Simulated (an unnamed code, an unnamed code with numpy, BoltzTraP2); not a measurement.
# TlAgBr2 (invented, alpha-NaFeO2 type): band edges, effective masses and transport, part 3 of 4

How do electrons and holes move in TlAgBr2 (invented, alpha-NaFeO2 type)? Find the band edges, their curvature and the transport coefficients against doping.

unnamed code; DFT PBE, scalar-relativistic, plane waves, PAW.

So far, gap on the ground-state mesh (eV): step 2 (a first look on a coarse mesh) 1.80; step 3 (rough relaxation) 1.88; step 4 (relaxation) 1.90; step 5 (tight relaxation) 1.90. The relaxed cell has a = 4.383, c = 22.158 Å (conventional setting).

### 8. Search between mesh points

File input.yaml:

```yaml
crystal:
  lattice:
    - [2.1914856063, 1.2652549669, 7.3858869697]
    - [-2.1914856063, 1.2652549669, 7.3858869697]
    - [0.0, -2.5305094473, 7.385887053]
  atoms:
    - { symbol: Ag, position: [1.0, 0.0, 0.0] }
    - { symbol: Tl, position: [0.5, 0.5, 0.5] }
    - { symbol: Br, position: [0.2646991555, 0.2646991555, 0.2646991555] }
    - { symbol: Br, position: [0.7353008445, 0.7353008445, 0.7353008445] }
kpoints:
  mp_grid: { grid: [9, 9, 9] }
hamiltonian:
  xc: pbe
scf:
  occupations: { method: gaussian, width: 0.01 }
  n_extra_bands: 10
output:
  eigenvalues: true
  eigenstates:
    kpoints:
      - [0.0, 0.21251572, -0.21251572]
      - [0.005423708, 0.207092011, -0.21251572]
      - [0.00313138, 0.2156471, -0.218778478]
      - [0.018279334, 0.230795054, -0.194236386]
      - [0.006049361, 0.210894799, -0.216944159]
      - [0.001620921, 0.206466359, -0.208087281]
      - [0.016760582, 0.22160602, -0.199590279]
      - [-0.0090903, 0.195755138, -0.225441161]
      [... 30 more points cut here ...]
checkpoint:
  read: start.run
  write: ck
  compress: false
  write_wavefunctions: false
  write_every: 100000
```

Launch:

```bash
$ dft run input.yaml --threads 2 --pin off --max-ram 5120MiB --backend cpu --events-out ev --progress --plain --runs-dir out
```

Numbers of over 12 decimals in the logs are rounded to 6 here.

Output:

```text
[...]
Crystal: 4 atoms, lattice volume = 122.877 Å³
Basis set: ecut = 420 eV, 2431 PW (Γ), FFT grids on a1−a3, a2−a3, a3
Bands: 33, of which v1, the nominal top of the filled ones, is band 23 counted from 1 (22 counted from 0)
Symmetry: 12 space group operations
[...]
k-points: 85 of 729
[...]
--- Band table (eV; the first three rows and the last of 85) ---
  k-point 0: bands = [... 19 lower, 3.7092, 3.7092, 4.9056, 4.9056, 8.3798, 8.8982, 10.4396, 10.4396, ... 6 higher]
  k-point 1: bands = [... 19 lower, 3.7357, 4.1660, 4.7038, 4.8474, 8.5638, 8.7086, 10.4791, 10.5679, ... 6 higher]
  k-point 2: bands = [... 19 lower, 3.7196, 3.8664, 4.7359, 4.9509, 8.2475, 9.2087, 10.1574, 10.4895, ... 6 higher]
  k-point 84: bands = [... 19 lower, 3.7512, 4.3204, 4.8379, 5.1907, 7.5445, 10.0898, 10.5909, 10.7020, ... 6 higher]
[key lines of the parts left out:]
SCF converged after 2 iterations
Free energy (F): -24603.397036 eV
Fermi energy:    6.204504 eV
```

Elapsed: 8.3 s, on 2 threads of Arm Neoverse V2, shared host; peak memory 0.52 GiB.

### 9. Curvature at the band edges

The curvature is taken from levels at small steps around each extremum, in 13 directions and at two step lengths.

input.yaml, the sections that differ from step 8:

```yaml
output:
  eigenvalues: true
  eigenstates:
    kpoints:
      - [-0.5, -0.5, -0.5]
      - [-0.497209714, -0.502790286, -0.5]
      - [-0.498389027, -0.498389027, -0.503221945]
      - [-0.490595997, -0.490595997, -0.490595997]
      - [-0.49688784, -0.500833901, -0.502278259]
      - [-0.499166099, -0.50311216, -0.497721741]
      - [-0.491377335, -0.495323396, -0.493350365]
      - [-0.504676604, -0.508622665, -0.506649635]
      [... 204 more points cut here ...]
# crystal, kpoints, hamiltonian, scf, checkpoint: as in step 8
```

Output:

```text
[...]
Crystal: 4 atoms, lattice volume = 122.877 Å³
Basis set: ecut = 420 eV, 2431 PW (Γ), FFT grids on a1−a3, a2−a3, a3
Bands: 33, of which v1, the nominal top of the filled ones, is band 23 counted from 1 (22 counted from 0)
Symmetry: 12 space group operations
[...]
k-points: 85 of 729
[...]
SCF iter   2: F=-24603.397036 eV  HF=-24603.397036 eV  |F-HF|=6.55e-11  |Δ(HF+E_count)|=   3.38e-7  Δρ=5.59e-7  dr2=2.58e-10  ethr=2.35e-12  ⟨swp⟩=6.8  Hψ=11174  notcnv=0
SCF 1 converged in 2 iterations: F = -24603.397036 eV  dr2 = 2.58e-10
[...]
SCF converged after 2 iterations
Free energy (F): -24603.397036 eV
[...]
Internal energy: -24603.397036 eV  (E = F + TS)
E sigma→0 (E₀):  -24603.397036 eV
Fermi energy:    6.204504 eV
[...]
--- Band table (eV; the first three rows and the last of 85) ---
  k-point 0: bands = [... 19 lower, 3.7092, 3.7092, 4.9056, 4.9056, 8.3798, 8.8982, 10.4396, 10.4396, ... 6 higher]
  k-point 1: bands = [... 19 lower, 3.7357, 4.1660, 4.7038, 4.8474, 8.5638, 8.7086, 10.4791, 10.5679, ... 6 higher]
  k-point 2: bands = [... 19 lower, 3.7196, 3.8664, 4.7359, 4.9509, 8.2475, 9.2087, 10.1574, 10.4895, ... 6 higher]
  k-point 84: bands = [... 19 lower, 3.7512, 4.3204, 4.8379, 5.1907, 7.5445, 10.0898, 10.5909, 10.7020, ... 6 higher]
```

The job ended after 19 s (2 threads; peak memory 0.63 GiB).

This step gave:

```yaml
gap: 1.861 eV
least_direct_gap_at_the_extrema: 2.228 eV
```

Principal masses from central differences at 0.008 and 0.03 1/Å; none where several bands meet, where no mass tensor could be fitted or where the gap at the point is too small for a parabola. Band extrema:

| band | point | k1 | k2 | k3 | valleys in the zone | degeneracy | E - E_VBM (eV) | direct gap there (eV) | m1 (m_e) | m2 (m_e) | m3 (m_e) | DOS mass of one valley (m_e) | conductivity mass (m_e) | non-parabolicity (1/eV) |
| --- | --- | --- | --- | --- | --- | --- | --- | --- | --- | --- | --- | --- | --- | --- |
| conduction | T | -0.5 | -0.5 | -0.5 | 1 | 1 | 1.861 | 2.228 | 0.248 | 0.274 | 0.274 | 0.265 | 0.265 | - |
| conduction | F | 0 | -0.5 | -0.5 | 3 | 1 | 2.293 | 2.678 | 0.285 | 0.388 | 2.66 | 0.665 | 0.464 | - |
| valence | Γ-S_0 0.62 | 0 | 0.2127 | -0.2127 | 6 | 1 | 0 | 2.927 | 0.324 | 0.983 | 1.12 | 0.709 | 0.6 | - |
| valence | (0.35,0.35,0.51) | 0.3493 | 0.3493 | -0.4862 | 6 | 1 | -0.0263 | 2.798 | 0.313 | 1.19 | 1.46 | 0.817 | 0.636 | - |

Cartesian directions of the cell. Directional masses, by row:

| band | point | branch from the edge | offset from the edge (eV) | m along 100 (m_e) | m along 010 (m_e) | m along 001 (m_e) | m along 110 (m_e) | m along 101 (m_e) | m along 011 (m_e) | m along 111 (m_e) |
| --- | --- | --- | --- | --- | --- | --- | --- | --- | --- | --- |
| conduction | T | 1 | 0 | 0.274 | 0.274 | 0.248 | 0.274 | 0.26 | 0.26 | 0.265 |
| conduction | F | 1 | 0 | 0.782 | 0.466 | 0.329 | 1.04 | 0.319 | 0.317 | 0.374 |
| valence | Γ-S_0 0.62 | 1 | 0 | 0.531 | 0.816 | 0.528 | 0.471 | 0.361 | 0.483 | 0.336 |
| valence | (0.35,0.35,0.51) | 1 | 0 | 1.17 | 0.508 | 0.522 | 0.711 | 0.734 | 1.44 | 1.37 |

The refined gap is 1.861 eV, 36 meV under the value on the ground-state mesh, which misses an extremum. Spin–orbit coupling is left out, and with these heavy atoms it can move the edges and change the masses.

### 10. Boltzmann transport at constant relaxation time

Boltzmann transport with one relaxation time: doping only moves the chemical potential, and τ drops out of the Seebeck and Hall coefficients.

This step: DFT PBE, scalar-relativistic, plane waves, PAW (unnamed code with numpy post-processing).

This step gave:

```yaml
hole_density_of_states_mass_at_300_k: 3.42 m_e, all valleys
electron_density_of_states_mass_at_300_k: 0.27 m_e, all valleys; rough where light
gap_used: 1.861 eV
```

Rigid bands, constant relaxation time; rows that the mesh does not resolve are left out; y agrees with x. Transport, by row, the first 40 of 48 rows:

| T (K) | doping (cm^-3, + holes) | mu - E_VBM (eV) | S x (uV/K) | S z (uV/K) | sigma/tau x (1/(Ω m s)) | sigma/tau z (1/(Ω m s)) | kappa_e/tau x (W/(m K s)) | kappa_e/tau z (W/(m K s)) | S² sigma/tau x (W/(m K² s)) | S² sigma/tau z (W/(m K² s)) | R_H, B along z (cm³/C) | Lorenz number (1e-8 V²/K²) | conductivity mass (m_e) | minority/majority carriers | mean S with tau ~ 1/DOS (uV/K) |
| --- | --- | --- | --- | --- | --- | --- | --- | --- | --- | --- | --- | --- | --- | --- | --- |
| 300 | -1.00e21 | 2.452 | -39.3 | -45.2 | 5.14e19 | 6.80e19 | 3.69e14 | 4.81e14 | 7.93e10 | 1.39e11 | -0.00592 | 2.38 | 0.495 | 1.00e-42 | -12.6 |
| 300 | -3.00e20 | 2.311 | -45.3 | -58.9 | 2.12e19 | 2.25e19 | 1.72e14 | 1.93e14 | 4.34e10 | 7.80e10 | -0.021 | 2.76 | 0.391 | 8.00e-40 | 56.3 |
| 300 | -1.00e20 | 2.128 | -40.2 | -38.4 | 8.72e18 | 8.82e18 | 6.24e13 | 6.32e13 | 1.41e10 | 1.30e10 | -0.0624 | 2.39 | 0.322 | 2.90e-36 | -19.1 |
| 300 | -3.00e19 | 1.983 | -82.4 | -80.3 | 2.83e18 | 2.98e18 | 1.88e13 | 1.96e13 | 1.92e10 | 1.92e10 | -0.208 | 2.21 | 0.294 | 2.60e-33 | -52.8 |
| 300 | -1.00e19 | 1.912 | -146.1 | -144 | 9.73e17 | 1.04e18 | 5.94e12 | 6.27e12 | 2.08e10 | 2.16e10 | -0.625 | 2.03 | 0.283 | 1.20e-31 | -108 |
| 300 | -3.00e18 | 1.865 | -235.4 | -234.1 | 2.96e17 | 3.19e17 | 1.71e12 | 1.80e12 | 1.64e10 | 1.75e10 | -2.08 | 1.91 | 0.278 | 2.50e-30 | -192.2 |
| 300 | -1.00e18 | 1.831 | -325.5 | -324.6 | 9.94e16 | 1.07e17 | 5.59e11 | 5.88e11 | 1.05e10 | 1.13e10 | -6.22 | 1.86 | 0.277 | 2.70e-29 | -280.4 |
| 300 | -1.00e17 | 1.77 | -521.9 | -521.1 | 9.97e15 | 1.07e16 | 5.54e10 | 5.82e10 | 2.71e9 | 2.91e9 | -62.1 | 1.84 | 0.276 | 3.00e-27 | -475.7 |
| 300 | 1.00e17 | 0.1905 | 875.9 | 876.2 | 3.82e15 | 4.61e15 | 2.19e10 | 2.63e10 | 2.93e9 | 3.54e9 | 46.8 | 1.91 | 0.691 | 3.00e-27 | 790.2 |
| 300 | 1.00e18 | 0.1309 | 677.5 | 677.8 | 3.82e16 | 4.61e16 | 2.18e11 | 2.63e11 | 1.75e10 | 2.12e10 | 4.68 | 1.91 | 0.691 | 3.00e-29 | 592 |
| 300 | 3.00e18 | 0.1024 | 583 | 583.3 | 1.14e17 | 1.38e17 | 6.55e11 | 7.88e11 | 3.89e10 | 4.70e10 | 1.56 | 1.91 | 0.691 | 3.30e-30 | 497.6 |
| 300 | 1.00e19 | 0.071 | 479.8 | 480.1 | 3.81e17 | 4.60e17 | 2.18e12 | 2.62e12 | 8.77e10 | 1.06e11 | 0.467 | 1.9 | 0.692 | 3.00e-31 | 395.1 |
| 300 | 3.00e19 | 0.0417 | 386.6 | 386.9 | 1.14e18 | 1.38e18 | 6.50e12 | 7.82e12 | 1.70e11 | 2.06e11 | 0.155 | 1.9 | 0.693 | 3.20e-32 | 303.7 |
| 300 | 1.00e20 | 0.0078 | 287.4 | 287.6 | 3.77e18 | 4.55e18 | 2.13e13 | 2.57e13 | 3.11e11 | 3.76e11 | 0.0463 | 1.88 | 0.7 | 2.60e-33 | 210.8 |
| 300 | 3.00e20 | -0.0278 | 202.6 | 202.6 | 1.10e19 | 1.34e19 | 6.18e13 | 7.45e13 | 4.54e11 | 5.48e11 | 0.0151 | 1.86 | 0.715 | 2.20e-34 | 141.5 |
| 300 | 1.00e21 | -0.0806 | 118.2 | 118.2 | 3.48e19 | 4.21e19 | 1.96e14 | 2.37e14 | 4.87e11 | 5.88e11 | 0.00428 | 1.88 | 0.756 | 8.40e-36 | 89.8 |
| 600 | -1.00e21 | 2.439 | -72.5 | -83.1 | 5.00e19 | 6.60e19 | 7.01e14 | 9.02e14 | 2.63e11 | 4.56e11 | -0.00596 | 2.31 | 0.509 | 1.90e-21 | 5.5 |
| 600 | -3.00e20 | 2.277 | -85.2 | -104.3 | 2.02e19 | 2.23e19 | 3.47e14 | 4.12e14 | 1.47e11 | 2.42e11 | -0.0213 | 2.94 | 0.404 | 1.40e-19 | 34.1 |
| 600 | -1.00e20 | 2.111 | -88.3 | -91.2 | 8.41e18 | 8.59e18 | 1.30e14 | 1.45e14 | 6.55e10 | 7.14e10 | -0.063 | 2.65 | 0.333 | 1.00e-17 | -33.8 |
| 600 | -3.00e19 | 1.963 | -147.9 | -145.9 | 2.74e18 | 2.86e18 | 3.54e13 | 3.78e13 | 6.01e10 | 6.08e10 | -0.209 | 2.17 | 0.304 | 6.10e-16 | -100.8 |
| 600 | -1.00e19 | 1.876 | -227.4 | -224.9 | 9.38e17 | 9.87e17 | 1.13e13 | 1.19e13 | 4.85e10 | 4.99e10 | -0.626 | 2.01 | 0.295 | 9.90e-15 | -177.7 |
| 600 | -3.00e18 | 1.802 | -325.3 | -322.7 | 2.84e17 | 3.00e17 | 3.31e12 | 3.50e12 | 3.01e10 | 3.13e10 | -2.09 | 1.94 | 0.292 | 1.40e-13 | -273.9 |
| 600 | -1.00e18 | 1.742 | -418.2 | -415.7 | 9.50e16 | 1.00e17 | 1.10e12 | 1.16e12 | 1.66e10 | 1.74e10 | -6.26 | 1.92 | 0.291 | 1.30e-12 | -366.3 |
| 600 | -1.00e17 | 1.621 | -615.9 | -613.3 | 9.52e15 | 1.01e16 | 1.09e11 | 1.15e11 | 3.61e9 | 3.79e9 | -62.6 | 1.91 | 0.29 | 1.40e-10 | -563.7 |
| 600 | 1.00e17 | 0.4468 | 960 | 958.8 | 3.39e15 | 4.08e15 | 2.91e10 | 3.38e10 | 3.12e9 | 3.75e9 | 41.8 | 1.41 | 0.779 | 1.40e-10 | 914.4 |
| 600 | 1.00e18 | 0.3278 | 761.6 | 760.4 | 3.39e16 | 4.08e16 | 2.91e11 | 3.38e11 | 1.96e10 | 2.36e10 | 4.18 | 1.41 | 0.779 | 1.40e-12 | 716.1 |
| 600 | 3.00e18 | 0.2709 | 667 | 665.8 | 1.02e17 | 1.22e17 | 8.72e11 | 1.01e12 | 4.52e10 | 5.43e10 | 1.39 | 1.41 | 0.779 | 1.50e-13 | 621.5 |
| 600 | 1.00e19 | 0.2085 | 563.3 | 562.1 | 3.38e17 | 4.08e17 | 2.91e12 | 3.38e12 | 1.07e11 | 1.29e11 | 0.418 | 1.41 | 0.779 | 1.40e-14 | 518 |
| 600 | 3.00e19 | 0.1512 | 468.8 | 467.6 | 1.01e18 | 1.22e18 | 8.71e12 | 1.01e13 | 2.23e11 | 2.67e11 | 0.139 | 1.41 | 0.78 | 1.50e-15 | 424.2 |
| 600 | 1.00e20 | 0.0872 | 365.7 | 364.5 | 3.37e18 | 4.06e18 | 2.90e13 | 3.37e13 | 4.50e11 | 5.39e11 | 0.0415 | 1.41 | 0.783 | 1.30e-16 | 323.4 |
| 600 | 3.00e20 | 0.0253 | 272.8 | 271.4 | 9.98e18 | 1.20e19 | 8.64e13 | 1.00e14 | 7.43e11 | 8.85e11 | 0.0136 | 1.42 | 0.793 | 1.30e-17 | 236.3 |
| 600 | 1.00e21 | -0.0541 | 173.3 | 171.4 | 3.20e19 | 3.85e19 | 2.86e14 | 3.29e14 | 9.62e11 | 1.13e12 | 0.00385 | 1.46 | 0.824 | 8.50e-19 | 151 |
| 900 | -1.00e21 | 2.416 | -99 | -112.8 | 4.78e19 | 6.32e19 | 9.61e14 | 1.25e15 | 4.68e11 | 8.03e11 | -0.006 | 2.22 | 0.532 | 3.30e-14 | 19.4 |
| 900 | -3.00e20 | 2.234 | -124.5 | -146.3 | 1.89e19 | 2.16e19 | 4.79e14 | 5.87e14 | 2.93e11 | 4.63e11 | -0.0217 | 2.89 | 0.427 | 1.10e-12 | 8.6 |
| 900 | -1.00e20 | 2.073 | -146 | -158.7 | 7.73e18 | 8.18e18 | 1.95e14 | 2.38e14 | 1.65e11 | 2.06e11 | -0.0647 | 2.95 | 0.358 | 2.70e-11 | -56.3 |
| 900 | -3.00e19 | 1.923 | -211 | -216.3 | 2.55e18 | 2.68e18 | 5.73e13 | 6.82e13 | 1.14e11 | 1.25e11 | -0.213 | 2.61 | 0.326 | 6.30e-10 | -138.3 |
| 900 | -1.00e19 | 1.816 | -293.5 | -296.7 | 8.76e17 | 9.21e17 | 1.86e13 | 2.19e13 | 7.54e10 | 8.11e10 | -0.637 | 2.46 | 0.316 | 7.40e-9 | -223.7 |
| 900 | -3.00e18 | 1.715 | -392.8 | -395.4 | 2.65e17 | 2.79e17 | 5.52e12 | 6.46e12 | 4.09e10 | 4.37e10 | -2.12 | 2.4 | 0.313 | 9.20e-8 | -323.7 |
| 900 | -1.00e18 | 1.627 | -486.2 | -488.7 | 8.87e16 | 9.34e16 | 1.83e12 | 2.14e12 | 2.10e10 | 2.23e10 | -6.36 | 2.38 | 0.312 | 8.50e-7 | -417.3 |
| 900 | -1.00e17 | 1.448 | -684 | -686.3 | 8.88e15 | 9.36e15 | 1.84e11 | 2.15e11 | 4.16e9 | 4.41e9 | -63.5 | 2.39 | 0.312 | 8.60e-5 | -615.2 |

Mean of the diagonal. The Seebeck coefficient by p-type doping:

| p-type doping (cm^-3) | 300 K (μV/K) | 600 K (μV/K) | 900 K (μV/K) |
| --- | --- | --- | --- |
| 1.0e17 | 876 | 960 | 994 |
| 1.0e18 | 678 | 761 | 796 |
| 3.0e18 | 583 | 667 | 702 |
| 1.0e19 | 480 | 563 | 598 |
| 3.0e19 | 387 | 468 | 503 |
| 1.0e20 | 288 | 365 | 400 |
| 3.0e20 | 203 | 272 | 306 |
| 1.0e21 | 118 | 173 | 202 |

The density of states has structure finer than the step of the table below, so its rows give means over 0.2 eV, whole bins alone (the curve runs from -1.5 to 3.36 eV). Peaks (eV: height): -0.68: 6.18, -0.46: 7.97, 2.98: 4.09.

Table of density of states by energy, zero at the valence-band maximum; means over each step:

energy (eV), density of states (states/eV/cell) and a bar:
```
     -1.4       3.62 #####################
     -1.2       2.15 ############
     -1.0       2.41 ##############
     -0.8       4.77 ###########################
     -0.6       4.92 ############################
     -0.4       5.26 ##############################
     -0.2       3.07 ##################
      0.0       0.76 ####
      0.2       0.00 
      0.4       0.00 
      0.6       0.00 
      0.8       0.00 
      1.0       0.00 
      1.2       0.00 
      1.4       0.00 
      1.6       0.00 
      1.8       0.00 
      2.0       0.05 
      2.2       0.10 #
      2.4       0.68 ####
      2.6       1.36 ########
      2.8       2.11 ############
      3.0       3.34 ###################
      3.2       2.33 #############
```

Settings: bands on 18×18×18 points, 3242 star functions (5 a point), sums on 120×120×120; no shift of the gap.

The thermal density-of-states mass of electrons, 0.27 mₑ, agrees with 0.27 mₑ from the curvature and the valley count.

(Part 3 of 4 ends here.)

[Launcher and loader lines and one remark on files are left out of these logs.]

[Logs are printed without paths, hosts, clocks, repeated set-up lines and the standing remarks that a program may print on its own settings, such as how far it seeks lower states.]

[Hosts, paths, dates, database ids (printed as entryN), source tags and the programs' standing remarks are cut or masked in the printed files.]
